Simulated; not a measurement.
# GaP (zincblende (110) film, 5 layers): the gap up the ladder of methods

Wanted: a ladder of band gaps for GaP (zincblende (110) film, 5 layers), from density functionals to G0W0.

Method: density functionals, hybrids and G0W0, plane waves, PAW.

This is a report of a sequence of runs, with most program output left out.

**1. Starting point**

The cell holds 10 atoms: 5 Ga and 5 P. Cell: a = 3.854 Å, b = 5.450 Å, c = 39.100 Å, α = 90.0°, β = 90.0°, γ = 90.0°. It derives from GaP. Vacuum lies along c.

The structure was relaxed with LDA (ions only). The runs that relaxed it are not among those shown. The default PAW set here is soft_2. Its files were made with PBE. The Coulomb interaction is cut off across the vacuum.

**2. LDA on the 6×4×1 mesh**

Levels along a band path and on the mesh show where this functional puts the band edges.

This step: DFT, LDA, plane waves, PAW.

input.yaml

```yaml
crystal:
  lattice:
    - [3.8540855109, 0.0, 0.0]
    - [0.0, 5.4505, 0.0]
    - [0.0, 0.0, 39.1]
  atoms:
    - { symbol: Ga, position: [0.0, 0.0531789809, 0.414009429] }
    - { symbol: P, position: [0.5, 0.2578852108, 0.3983916418] }
    - { symbol: Ga, position: [0.5, 0.478742144, 0.4500694113] }
    - { symbol: P, position: [0.0, 0.7262558096, 0.4515372254] }
    - { symbol: Ga, position: [0.0, -0.0166443254, 0.5] }
    - { symbol: P, position: [0.5, 0.2345200346, 0.5] }
    - { symbol: Ga, position: [0.5, 0.478742144, 0.5499305887] }
    - { symbol: P, position: [0.0, 0.7262558096, 0.5484627746] }
    - { symbol: Ga, position: [0.0, 0.0531789809, 0.585990571] }
    - { symbol: P, position: [0.5, 0.2578852108, 0.6016083582] }
  periodic: [true, true, false]
kpoints:
  mp_grid: { grid: [6, 4, 1] }
  band_path:
    path: [[0, 0, 0], [0.5, 0, 0], [0.5, 0.5, 0], [0, 0.5, 0], [0, 0, 0]]
    npoints: 6
hamiltonian:
  xc: lda
scf:
  occupations: { method: fermi_dirac, width: 0.02 }
  n_extra_bands: 7
output:
  eigenvalues: true
  write_density: true
  write_potential: true
  elf: true
  volumetric_format: npy
```

Command:

```
$ dft run input.yaml --threads 3 --pin off --max-ram 64512MiB --backend cuda --events-out ev --progress --plain --runs-dir out --devices 1 --max-vram 24GiB  # rebuilt from the run's record
```

Elapsed: 5.8 s, on 1 × NVIDIA H100 80GB HBM3 (shared by 3 runs) with 3 threads of AMD EPYC 7R13 (Zen 3), shared host; peak memory 1.3 GiB; 7.5 s of CPU time.

Numbers from this step:

```
filled bands                    : 45
gap                             : 0.8838 eV
valence top at                  : Γ
conduction bottom at            : X
least direct gap                : 1.487 eV
cell height                     : 39.1 Å
thickness between outer atoms   : 7.946 Å
ionisation potential (top face) : 5.559 eV
electron affinity (top face)    : 4.675 eV
```

Over mesh and path the gap is 0.884 eV, from k = Γ to k = (0.500, 0.000, 0.000). The least direct gap found is 1.487 eV, at k = (0.500, 0.000, 0.000). The program's warnings for this run: xc potential rough in thin density.

**3. LDA+SOC on the 6×4×1 mesh**

This run has two-component orbitals with spin-orbit coupling.

This step: DFT, LDA with spin-orbit coupling, plane waves, PAW.

input.yaml, as its differences from that of step 2:

```diff
@@ -20,4 +20,4 @@
   band_path:
-    path: [[0, 0, 0], [0.5, 0, 0], [0.5, 0.5, 0], [0, 0.5, 0], [0, 0, 0]]
-    npoints: 6
+    path: [[0.0, 0.0, 0.0], [0.5, 0.0, 0.0], [0.5, 0.5, 0.0], [0.0, 0.5, 0.0]]
+    npoints: 1
 hamiltonian:
@@ -26,8 +26,7 @@
   occupations: { method: fermi_dirac, width: 0.02 }
-  n_extra_bands: 7
+  n_extra_bands: 14
+magnetization:
+  noncollinear: true
+  spin_orbit: true
 output:
   eigenvalues: true
-  write_density: true
-  write_potential: true
-  elf: true
-  volumetric_format: npy
```

The job ended after 7.3 s (1 × NVIDIA H100 80GB HBM3 (shared by 3 runs) with 3 threads; peak memory 1.4 GiB; 13 s of CPU time).

This step gave:

```
gap                             : 0.8820 eV
valence top at                  : Γ
conduction bottom at            : X
least direct gap                : 1.487 eV
cell height                     : 39.1 Å
thickness between outer atoms   : 7.946 Å
ionisation potential (top face) : 5.557 eV
electron affinity (top face)    : 4.675 eV
```

Over mesh and listed points the gap is 0.882 eV, from k = Γ to k = (0.500, 0.000, 0.000). The least direct gap found is 1.487 eV, at k = (0.500, 0.000, 0.000). LDA+SOC against LDA: 0.882 − 0.884 = −0.002 eV, with the same mesh, set of files (read in its fully relativistic form for the spin-orbit run) and cutoff, and both edges at the same k points. The spin-orbit run sees mesh and listed points alone, so its gap is an upper bound: the coupling can move an edge off these points, the more so as this crystal has no centre of inversion, and the change over the zone, its sign included where it is small, is not known.

**4. HSE06 on the 6×4×1 mesh**

HSE06 mixes in a quarter of exact exchange at short range.

This step: DFT, HSE06, plane waves, PAW.

input.yaml, as its differences from that of step 3:

```diff
@@ -23,10 +23,11 @@
 hamiltonian:
-  xc: lda
+  xc: hse06
 scf:
-  occupations: { method: fermi_dirac, width: 0.02 }
-  n_extra_bands: 14
-magnetization:
-  noncollinear: true
-  spin_orbit: true
+  occupations: { method: fixed }
+  n_extra_bands: 7
 output:
   eigenvalues: true
+  write_density: true
+  write_potential: true
+  elf: true
+  volumetric_format: npy
```

Wall time 59 s (1 × NVIDIA H100 80GB HBM3 (shared by 3 runs) with 3 threads); peak memory 2.4 GiB.

Numbers from this step:

| Property | Result |
| --- | --- |
| gap | 1.611 eV |
| valence top at | Γ |
| conduction bottom at | X |
| least direct gap | 2.249 eV |
| ionisation potential (top face) | 5.871 eV |
| electron affinity (top face) | 4.260 eV |
| exact-exchange fraction | 0.25 |

Over mesh and listed points the gap is 1.611 eV, from k = Γ to k = (0.500, 0.000, 0.000). The least direct gap found is 2.249 eV, at k = (0.500, 0.000, 0.000). HSE06 against LDA: 1.611 − 0.884 = +0.727 eV, with the same mesh, files and cutoff, and both edges at the same k points. The program's warnings for this run: xc potential rough in thin density.

**5. G0W0@LDA, 6×4×1 mesh, 866 empty bands, screening to 60 eV**

G0W0 replaces the xc potential by a self-energy built once from the orbitals of the start. Levels are corrected in the window of bands that the input names, at points of the mesh.

This step: G0W0 on LDA, plane waves, PAW.

input.yaml, as its differences from that of step 4:

```diff
@@ -19,15 +19,12 @@
   mp_grid: { grid: [6, 4, 1] }
-  band_path:
-    path: [[0.0, 0.0, 0.0], [0.5, 0.0, 0.0], [0.5, 0.5, 0.0], [0.0, 0.5, 0.0]]
-    npoints: 1
 hamiltonian:
-  xc: hse06
+  xc: lda
 scf:
   occupations: { method: fixed }
-  n_extra_bands: 7
-output:
-  eigenvalues: true
-  write_density: true
-  write_potential: true
-  elf: true
-  volumetric_format: npy
+  convergence: { dr2_threshold: 1.0e-10 }
+gw:
+  n_empty_bands: 866
+  ecut_chi: 60.0
+  qp_bands: [v2, c2]
+  qp_kpoints: band_edges
+  screening: { model: contour_deformation }
```

Elapsed: 67 s, on 1 × NVIDIA H100 80GB HBM3 (shared by 3 runs) with 3 threads; peak memory 6.1 GiB; 2 min of CPU time.

This step gave:

```yaml
bands_summed: 911
plane_waves_in_the_screening_matrix: 887
g0w0_gap_over_the_corrected_points: 1.653 eV
k_of_the_valence_top: 0, 0, 0
k_of_the_conduction_bottom: -0.5, 0, 0
starting_gap_on_the_mesh: 0.8838 eV
z_at_the_valence_top: 0.7471
z_at_the_conduction_bottom: 0.7611
least_direct_g0w0_gap_over_the_corrected_points: 2.367 eV
```

Over 9 of 12 irreducible mesh points the G0W0 gap is 1.653 eV, from k = Γ to k = (-0.500, 0.000, 0.000). The LDA gap of this run on the mesh is 0.884 eV. The two states that bound the G0W0 gap lie that far apart at the start, so the correction of the gap is 1.653 − 0.884 = +0.769 eV.

**6. Gap and time by level**

Each gap is the least one over the points named; times are wall times on shared hosts, not benchmarks. A G0W0 time includes the run's own self-consistent start. Runs with listed points see these and the mesh alone, so an edge that moves elsewhere is missed. Symmetry makes (0.500, 0.000, 0.000) and (-0.500, 0.000, 0.000) one point.

```tsv
level	mesh	files, cutoff	bands summed, screening	points	gap (eV)	valence top	conduction bottom	least direct gap (eV)	time
LDA	6×4×1	soft_2 PAW, 420 eV	-	mesh and path	0.884	Γ	(0.500, 0.000, 0.000)	1.487	5.8 s
LDA+SOC	6×4×1	soft_2 PAW, 420 eV	-	mesh and listed points	0.882	Γ	(0.500, 0.000, 0.000)	1.487	7.3 s
HSE06	6×4×1	soft_2 PAW, 420 eV	-	mesh and listed points	1.611	Γ	(0.500, 0.000, 0.000)	2.249	59 s
G0W0@LDA	6×4×1	soft_2 PAW, 420 eV	911, 60 eV	9 of 12 irreducible mesh points	1.653	Γ	(-0.500, 0.000, 0.000)	2.367	67 s
```

**7. What came out**

- LDA, over mesh and path: 0.884 eV
- LDA+SOC, over mesh and listed points: 0.882 eV
- HSE06, over mesh and listed points: 1.611 eV
- G0W0@LDA, over 9 of 12 irreducible mesh points: 1.653 eV
- known limits: finite bands, screening cutoff and k mesh; no spin-orbit coupling in G0W0; d shells not analysed

What this shows: The rows run from 0.882 eV (LDA+SOC) to 1.653 eV (G0W0@LDA). They differ in the points over which the gap was sought as well as in level, so only pairs that share these are like for like. LDA+SOC against LDA: 0.882 − 0.884 = −0.002 eV, with the same mesh, set of files (read in its fully relativistic form for the spin-orbit run) and cutoff, and both edges at the same k points. The spin-orbit run sees mesh and listed points alone, so its gap is an upper bound: the coupling can move an edge off these points, the more so as this crystal has no centre of inversion, and the change over the zone, its sign included where it is small, is not known. HSE06 against LDA: 1.611 − 0.884 = +0.727 eV, with the same mesh, files and cutoff, and both edges at the same k points. G0W0@LDA moves the gap of its own start on the mesh by 1.653 − 0.884 = +0.769 eV, between the same two levels. Both edges that LDA shows over mesh and path lie at k points where levels were corrected. Levels at other points were not corrected, so a lower G0W0 gap elsewhere in the zone is not ruled out. What spin-orbit coupling does to the G0W0 levels was not computed, so no sum with the G0W0 gap is formed. For G0W0@LDA: no second run with other bands and screening cutoff is shown, so the distance to the basis limit is not known. The G0W0 runs are scalar-relativistic. One-shot GW is known to converge slowly in bands for compounds with shallow d shells. The cell holds Ga; the filling of the d shell and its place against the gap were not analysed here. No pair of G0W0 runs that differ in the mesh alone is shown (6×4×1 is a supercell whose nearest images lie 22 Å apart), so the error from the mesh is not known here. G0W0 is shown with one set of atomic data (soft_2 PAW), so the error from the files is not known here.

[Paths, hosts, dates, memory and timing lines, banners, echoed tables and standing remarks are left out of the program output.]

[Logs are printed without paths, hosts, clocks, repeated set-up lines and the standing remarks that a program may print on its own settings, such as how far it seeks lower states.]

[Runs of the session that timed out or met a known fault of the program may be left out.]

[Cells called generated may have been cut or substituted from an entry of the Crystallography Open Database or the Materials Project.]

[Hosts, paths, dates, database ids (printed as entryN), source tags and the programs' standing remarks are cut or masked in the printed files.]
